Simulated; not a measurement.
# Dielectric response of AlP (110) films, part 2 of 3

How well do thin zincblende AlP (110) films screen a perpendicular field?

Plane-wave DFT, PBE, built-in PAW (the session's first sound run).

So far, distance between the outer atoms (Å): step 6 (response with the atoms held, 10 atoms, units 5) 8.21; step 14 (16 atoms, units 8) 14.1.

### 15. Relaxation, 24 atoms, units 12

This step: plane-wave DFT, PBE, built-in PAW.

System of this step: AlP (110), 12 units. The cell holds 24 atoms: 12 Al and 12 P. Its edges and angles: a = 3.861 Å, b = 5.460 Å, c = 39.234 Å, α = 90.0°, β = 90.0°, γ = 90.0°. It derives from AlP (zincblende AlP). Vacuum lies along c.

Input file input.yaml:

```yaml
crystal:
  lattice:
    - [3.86080303, 0.0, 0.0]
    - [0.0, 5.46, 0.0]
    - [0.0, 0.0, 39.234416639]
  atoms:
    - { symbol: Al, position: [0.5, 0.5, 0.2293904376] }
    - { symbol: P, position: [0.0, 0.75, 0.2293904376] }
    - { symbol: Al, position: [0.0, 0.0, 0.2785921762] }
    - { symbol: P, position: [0.5, 0.25, 0.2785921762] }
    - { symbol: Al, position: [0.5, 0.5, 0.3277939148] }
    - { symbol: P, position: [0.0, 0.75, 0.3277939148] }
    - { symbol: Al, position: [0.0, 0.0, 0.3769956534] }
    - { symbol: P, position: [0.5, 0.25, 0.3769956534] }
    - { symbol: Al, position: [0.5, 0.5, 0.4261973921] }
    - { symbol: P, position: [0.0, 0.75, 0.4261973921] }
    - { symbol: Al, position: [0.0, 0.0, 0.4753991307] }
    - { symbol: P, position: [0.5, 0.25, 0.4753991307] }
    - { symbol: Al, position: [0.5, 0.5, 0.5246008693] }
    - { symbol: P, position: [0.0, 0.75, 0.5246008693] }
    - { symbol: Al, position: [0.0, 0.0, 0.5738026079] }
    - { symbol: P, position: [0.5, 0.25, 0.5738026079] }
    - { symbol: Al, position: [0.5, 0.5, 0.6230043466] }
    - { symbol: P, position: [0.0, 0.75, 0.6230043466] }
    - { symbol: Al, position: [0.0, 0.0, 0.6722060852] }
    - { symbol: P, position: [0.5, 0.25, 0.6722060852] }
    - { symbol: Al, position: [0.5, 0.5, 0.7214078238] }
    - { symbol: P, position: [0.0, 0.75, 0.7214078238] }
    - { symbol: Al, position: [0.0, 0.0, 0.7706095624] }
    - { symbol: P, position: [0.5, 0.25, 0.7706095624] }
kpoints:
  mp_grid: { grid: [8, 6, 1] }
hamiltonian:
  xc: pbe
scf:
  occupations: { method: fixed }
  convergence: { dr2_threshold: 1.0e-09 }
efield:
  axis: 3
  dipole_correction: true
  ramp_position: 0.97
  ramp_width: 0.06
relax:
  f_tol: 0.003
  max_steps: 100
output:
  write_potential: true
  write_density: true
  volumetric_format: npy
```

The run is started by

```bash
dft run input.yaml --threads 4 --pin off --max-ram 12288MiB --backend cpu --events-out ev --progress --plain --runs-dir out
```

It took 3.3 min on 4 threads of Arm Neoverse V2, shared host; peak memory 1.9 GiB; 13 min of CPU time.

Step by step:

```csv
step,energy less that of the first step (eV),largest force component (eV/Å)
1,0.0000,1.3850
2,-0.9317,0.8742
3,-1.3262,0.2347
4,-1.3912,0.0852
5,-1.3932,0.0437
6,-1.3936,0.0075
7,-1.3936,0.0010
```

The run keeps the 2 symmetry operations that it works with, so distortions that break them were not tested.

The atoms that moved most (Å):

```csv
atom,dx,dy,dz,length
Al1,0.000,0.351,0.301,0.462
Al23,0.000,0.351,-0.301,0.462
P2,0.000,0.105,-0.346,0.361
P24,0.000,0.105,0.346,0.361
Al3,0.000,-0.072,-0.217,0.229
Al21,0.000,-0.072,0.217,0.229
P20,0.000,-0.023,0.126,0.128
P6,0.000,-0.023,-0.126,0.128
```

The relaxed structure:

```cif
data_structure
_symmetry_space_group_name_H-M 'P 1'
_symmetry_Int_Tables_number 1
_cell_length_a 3.8608
_cell_length_b 5.4600
_cell_length_c 39.2344
_cell_angle_alpha 90.000
_cell_angle_beta 90.000
_cell_angle_gamma 90.000
_cell_volume 827.06
loop_
_atom_site_label
_atom_site_type_symbol
_atom_site_fract_x
_atom_site_fract_y
_atom_site_fract_z
_atom_site_occupancy
Al1 Al 0.50000 0.56421 0.23706 1
P2 P 0.00000 0.76927 0.22058 1
Al3 Al 0.00000 0.98672 0.27306 1
P4 P 0.50000 0.23969 0.27600 1
Al5 Al 0.50000 0.49146 0.32599 1
P6 P 0.00000 0.74584 0.32459 1
Al7 Al 0.00000 0.99028 0.37486 1
P8 P 0.50000 0.24265 0.37556 1
Al9 Al 0.50000 0.49155 0.42533 1
P10 P 0.00000 0.74364 0.42498 1
Al11 Al 0.00000 0.99128 0.47492 1
P12 P 0.50000 0.24340 0.47516 1
Al13 Al 0.50000 0.49128 0.52508 1
P14 P 0.00000 0.74340 0.52484 1
Al15 Al 0.00000 0.99155 0.57467 1
P16 P 0.50000 0.24364 0.57502 1
Al17 Al 0.50000 0.49028 0.62514 1
P18 P 0.00000 0.74265 0.62444 1
Al19 Al 0.00000 0.99146 0.67401 1
P20 P 0.50000 0.24584 0.67541 1
Al21 Al 0.50000 0.48672 0.72694 1
P22 P 0.00000 0.73969 0.72400 1
Al23 Al 0.00000 0.06421 0.76294 1
P24 P 0.50000 0.26927 0.77942 1
```

Running mean over 1.93 Å of the planar mean; the ramp of the sawtooth is left out. Electron's electrostatic potential energy less the highest filled level against z:

```csv
z (Å),electron's electrostatic potential energy less the highest filled level (eV)
4,5.64
5,5.63
6,5.60
7,5.01
8,0.913
9,-2.25
10,-3.14
11,-3.15
12,-2.72
13,-2.79
14,-2.72
15,-2.82
16,-2.78
17,-2.81
18,-2.77
19,-2.81
20,-2.78
21,-2.81
22,-2.78
23,-2.79
24,-2.80
25,-2.78
26,-2.75
27,-2.70
28,-2.95
29,-3.38
30,-2.56
31,-0.138
32,4.45
33,5.56
34,5.63
35,5.64
```

The relaxation took 7 steps and lowered the energy by 1.4 eV; the largest force on the free atoms ends at 0.0010 eV/Å.

The gap is 1.18 eV, with the valence edge 5.64 eV and the conduction edge 4.46 eV under the upper vacuum level.

### 16. Comparing the runs

Times are for 4 threads of Arm Neoverse V2, shared host. The runs compared:

```csv
no.,units,gap by band count (eV),"ionisation energy, upper face (eV)","electron affinity, upper face (eV)",time,memory (GiB)
1,5,0.9875,5.649,4.662,42 s,0.88
2,8,1.190,5.644,4.454,86 s,1.3
3,12,1.176,5.636,4.461,3.3 min,1.9
```

The valence density, planar mean (5) oscillates, so the rows of the table below give means over windows of 1 Å about each position, cut where the curve ends. Its maxima inside the range that stand out by 2 % of the span (Å: e/Å³): 9.1: 0.195, 10.4: 0.211, 13.3: 0.198, 15.3: 0.211, 16.6: 0.195. Its minima: 9.7: 0.176, 11.9: 0.181, 13.9: 0.181, 16.0: 0.176.

The runs together. Table of valence density, planar mean by z; means over each step:

```csv
z (Å),5 (e/Å³),8 (e/Å³),12 (e/Å³)
4,2.2e-6,2.5e-6,2.9e-6
5,3.7e-5,4.2e-5,5.0e-5
6,6.2e-4,7.2e-4,8.4e-4
7,0.0105,0.0120,0.0140
8,0.0980,0.104,0.111
9,0.185,0.186,0.186
10,0.191,0.190,0.192
11,0.203,0.203,0.202
12,0.189,0.193,0.193
13,0.196,0.196,0.195
14,0.190,0.188,0.189
15,0.206,0.197,0.197
16,0.186,0.193,0.193
17,0.175,0.195,0.195
18,0.0620,0.189,0.192
19,0.00482,0.196,0.195
20,2.8e-4,0.195,0.193
21,1.7e-5,0.204,0.194
22,9.9e-7,0.184,0.193
23,0,0.162,0.195
24,0,0.0446,0.194
25,0,0.00311,0.192
```

### 17. The relaxed film, single point, 24 atoms, units 12

Input file input.yaml:

```yaml
crystal:
  lattice:
    - [3.86080303, 0.0, 0.0]
    - [0.0, 5.46, 0.0]
    - [0.0, 0.0, 39.234416639]
  atoms:
    - { symbol: Al, position: [0.5, 0.5642067521, 0.2370649894] }
    - { symbol: P, position: [0.0, 0.7692742911, 0.2205823805] }
    - { symbol: Al, position: [0.0, -0.0132752513, 0.2730620351] }
    - { symbol: P, position: [0.5, 0.2396897484, 0.2760004068] }
    - { symbol: Al, position: [0.5, 0.4914553231, 0.3259887288] }
    - { symbol: P, position: [0.0, 0.7458393876, 0.324585134] }
    - { symbol: Al, position: [0.0, -0.0097151012, 0.3748576166] }
    - { symbol: P, position: [0.5, 0.2426484901, 0.3755637034] }
    - { symbol: Al, position: [0.5, 0.4915502565, 0.4253264173] }
    - { symbol: P, position: [0.0, 0.7436409619, 0.4249792092] }
    - { symbol: Al, position: [0.0, -0.0087159822, 0.4749249457] }
    - { symbol: P, position: [0.5, 0.2434011485, 0.4751645565] }
    - { symbol: Al, position: [0.5, 0.4912840174, 0.5250750521] }
    - { symbol: P, position: [0.0, 0.7434011495, 0.5248354469] }
    - { symbol: Al, position: [0.0, -0.0084497465, 0.5746735808] }
    - { symbol: P, position: [0.5, 0.2436409615, 0.5750207937] }
    - { symbol: Al, position: [0.5, 0.4902848945, 0.6251423819] }
    - { symbol: P, position: [0.0, 0.7426484893, 0.6244362979] }
    - { symbol: Al, position: [0.0, -0.0085446833, 0.6740112703] }
    - { symbol: P, position: [0.5, 0.2458393845, 0.6754148662] }
    - { symbol: Al, position: [0.5, 0.4867247404, 0.7269379642] }
    - { symbol: P, position: [0.0, 0.7396897422, 0.7239995934] }
    - { symbol: Al, position: [0.0, 0.0642067439, 0.76293501] }
    - { symbol: P, position: [0.5, 0.2692742819, 0.7794176193] }
kpoints:
  mp_grid: { grid: [8, 6, 1] }
hamiltonian:
  xc: pbe
scf:
  occupations: { method: fixed }
  convergence: { dr2_threshold: 1.0e-09 }
efield:
  axis: 3
  dipole_correction: true
  ramp_position: 0.97
  ramp_width: 0.06
output:
  eigenvalues: true
  dos: { projected: true, e_range: [-7, 7] }
  write_potential: true
  write_density: true
  volumetric_format: npy
checkpoint:
  write: end12.run
  compress: false
  write_wavefunctions: false
```

Run time: 51 s. Hardware: 4 threads; peak memory 2.2 GiB; 3.4 min of CPU time.

Running mean over 1.93 Å of the planar mean; the ramp of the sawtooth is left out. The electron's electrostatic potential energy less the highest filled level by z:

(Unchanged from step 15.)

The gap is 1.18 eV, with the valence edge 5.64 eV and the conduction edge 4.46 eV under the upper vacuum level.

### 18. Atoms held, 24 atoms, units 12, field 0.05 V/Å

Edit input.yaml of step 17 so:

```diff
@@ -36,3 +36,3 @@
   occupations: { method: fixed }
-  convergence: { dr2_threshold: 1.0e-09 }
+  convergence: { dr2_threshold: 1.0e-10 }
 efield:
@@ -42,5 +42,4 @@
   ramp_width: 0.06
+  amplitude: 0.05
 output:
-  eigenvalues: true
-  dos: { projected: true, e_range: [-7, 7] }
   write_potential: true
@@ -48,5 +47 @@
   volumetric_format: npy
-checkpoint:
-  write: end12.run
-  compress: false
-  write_wavefunctions: false
```

It took 56 s on 4 threads; peak memory 2.2 GiB.

The dipole is 0.125 e·Å, and the gap on the mesh 1.104 eV.

### 19. Single point, 24 atoms, units 12, field -0.05 V/Å

Edit input.yaml of step 18 so:

```diff
@@ -42,3 +42,3 @@
   ramp_width: 0.06
-  amplitude: 0.05
+  amplitude: -0.05
 output:
```

The job ended after 56 s (4 threads; peak memory 2.2 GiB).

The dipole is -0.125 e·Å, and the gap on the mesh 1.104 eV.

### 20. Response with the atoms held, 24 atoms, units 12

This step: plane-wave DFT, PBE, built-in PAW; response to a field along the normal, atoms held.

Local field over the applied field, running mean. From the potentials at -0.05 and 0.05 V/Å; running mean over 1.93 Å, taken twice. Table of local field over applied field by z:

z (Å), local field over applied field and a bar:
```
        4      0.999 ##############################
        5      0.989 ##############################
        6      0.931 ############################
        7      0.732 #####################
        8      0.410 ##########
        9      0.162 ##
       10      0.095 
       11      0.110 
       12      0.114 #
       13      0.113 #
       14      0.117 #
       15      0.121 #
       16      0.121 #
       17      0.121 #
       18      0.122 #
       19      0.122 #
       20      0.122 #
       21      0.122 #
       22      0.122 #
       23      0.121 #
       24      0.121 #
       25      0.118 #
       26      0.114 #
       27      0.114 #
       28      0.113 #
       29      0.097 
       30      0.132 #
       31      0.338 ########
       32      0.663 ###################
       33      0.900 ###########################
       34      0.983 #############################
```

The induced dipole is that of a conductor 21.44 Å thick.

### 21. Field on, atoms free, 24 atoms, units 12, field 0.05 V/Å

This step: plane-wave DFT, PBE, built-in PAW.

The same pair of relaxations in the field for this thickness.

Edit input.yaml of step 19 so:

```diff
@@ -42,3 +42,6 @@
   ramp_width: 0.06
-  amplitude: -0.05
+  amplitude: 0.05
+relax:
+  f_tol: 0.0006
+  max_steps: 70
 output:
```

The job ended after 1.7 min (4 threads; peak memory 1.8 GiB; 6.6 min of CPU time).

No atom moved by 0.005 Å in the relaxation.

The relaxation took 3 steps and lowered the energy by 8.8e-5 eV; the largest force on the free atoms ends at 2.8e-4 eV/Å.

The dipole is 0.128 e·Å, and the gap on the mesh 1.121 eV.

### 22. Relaxing in the field, 24 atoms, units 12, field -0.05 V/Å

Edit input.yaml of step 21 so:

```diff
@@ -42,3 +42,3 @@
   ramp_width: 0.06
-  amplitude: 0.05
+  amplitude: -0.05
 relax:
```

Run time: 100 s. Hardware: 4 threads; peak memory 1.8 GiB; 6.6 min of CPU time.

Hardly anything moved in the relaxation; the energy changed by under 0.2 meV an atom.

The relaxation took 3 steps and lowered the energy by 8.8e-5 eV; the largest force on the free atoms ends at 2.8e-4 eV/Å.

The dipole is -0.128 e·Å, and the gap on the mesh 1.121 eV.

### 23. Response with the atoms relaxed, 24 atoms, units 12

This step: plane-wave DFT, PBE, built-in PAW; response to a field along the normal, atoms relaxed.

This step gave:

* equivalent conductor thickness p/(ε₀AE): 22.04 Å
* inner field over outer field: 0.09613
* local ε in the middle: 10.40

Local field over the applied field, running mean. From the potentials at -0.05 and 0.05 V/Å; running mean over 1.93 Å, taken twice. Local field over applied field against z:

```csv
z (Å),local field over applied field
4,0.999
5,0.989
6,0.927
7,0.735
8,0.425
9,0.119
10,0.0268
11,0.0867
12,0.113
13,0.104
14,0.0873
15,0.0899
16,0.0979
17,0.0964
18,0.0928
19,0.0957
20,0.0968
21,0.0930
22,0.0936
23,0.0989
24,0.0952
25,0.0858
26,0.0946
27,0.112
28,0.101
29,0.0373
30,0.0739
31,0.347
32,0.671
33,0.893
34,0.983
```

The induced dipole is that of a conductor 22.04 Å thick.

### 24. Electronic ε from the series

This step: plane-wave DFT, PBE, built-in PAW; permittivity from the thickness series, atoms held.

Each added layer adds t(1 − 1/ε) to the dipole term, so the slope against thickness gives ε without a choice of where the film ends.

Numbers from this step:

```yaml
slope: 0.8776
intercept_of_the_fit: 2.200 Å
eps_of_the_interior: 8.168
```

Equivalent conductor thickness against distance between the outer atoms:

```csv
distance between the outer atoms (Å),equivalent conductor thickness (Å)
8.21,9.40
14.10,14.6
21.93,21.4
```

By hand, from the thinnest and the thickest film: slope = (21.441 − 9.401) / (21.926 − 8.206) = 0.878, so ε = 1/(1 − 0.878) = 8.17.

### 25. Static ε from the series

This step: plane-wave DFT, PBE, built-in PAW; permittivity from the thickness series, atoms relaxed.

The same fit for the relaxed films. The nearer its slope lies to 1, the more ε hangs on small errors.

This step gave:

* slope: 0.9028
* intercept of the fit: 2.244 Å
* ε of the interior: 10.29

Table of equivalent conductor thickness by distance between the outer atoms:

```csv
distance between the outer atoms (Å),equivalent conductor thickness (Å)
8.21,9.65
21.93,22.0
```

By hand, from the thinnest and the thickest film: slope = (22.039 − 9.653) / (21.926 − 8.206) = 0.903, so ε = 1/(1 − 0.903) = 10.3. One nm of such a film has the capacitance of 3.9/10.3 = 0.38 nm of SiO₂ (its equivalent oxide thickness).

### 26. The bulk crystal

This step: plane-wave DFT, PBE, built-in PAW.

System of this step: zincblende AlP. The structure is cubic, space group F-43m (No. 216). Conventional cell: a = 5.460 Å, b = 5.460 Å, c = 5.460 Å, α = 90.00°, β = 90.00°, γ = 90.00°. Nearest to Al lie 4 P at 2.36 Å. P has 4 Al at 2.36 Å nearest. Farther neighbours are not listed.

Band edges are better read in the bulk than in a thin slab, where confinement and surface states shift them. The bulk run gives them against its mean potential.

Input file input.yaml:

```yaml
crystal:
  lattice:
    - [0.0, 2.73, 2.73]
    - [2.73, 0.0, 2.73]
    - [2.73, 2.73, 0.0]
  atoms:
    - { symbol: Al, position: [0.0, 0.0, 0.0] }
    - { symbol: P, position: [0.25, 0.25, 0.25] }
kpoints:
  mp_grid: { grid: [10, 10, 10] }
  band_path: { path: [VBM, CBM], npoints: 1 }
hamiltonian:
  xc: pbe
scf:
  occupations: { method: fixed }
  convergence: { dr2_threshold: 1.0e-09 }
output:
  eigenvalues: true
checkpoint:
  write: bulk.run
  compress: false
  write_wavefunctions: false
```

Wall time 1.1 s (4 threads); peak memory 0.29 GiB.

This step gave:

- gap on the k-mesh: 1.582 eV
- gap along the path: 1.582 eV
- smallest direct gap along the path: 3.308 eV
- gap, the smaller of path and mesh: 1.582 eV

The gap is 1.58 eV.

(Continued in part 3 of 3.)

[Logs are printed without paths, hosts, clocks, repeated set-up lines and the standing remarks that a program may print on its own settings, such as how far it seeks lower states.]

[Hosts, paths, dates, database ids (printed as entryN), source tags and the programs' standing remarks are cut or masked in the printed files.]

[Maps of the electrostatic potential energy from the program leave out the sawtooth potential of an applied field or a dipole correction, so their vacuum need not be flat; planar profiles and work functions include it.]
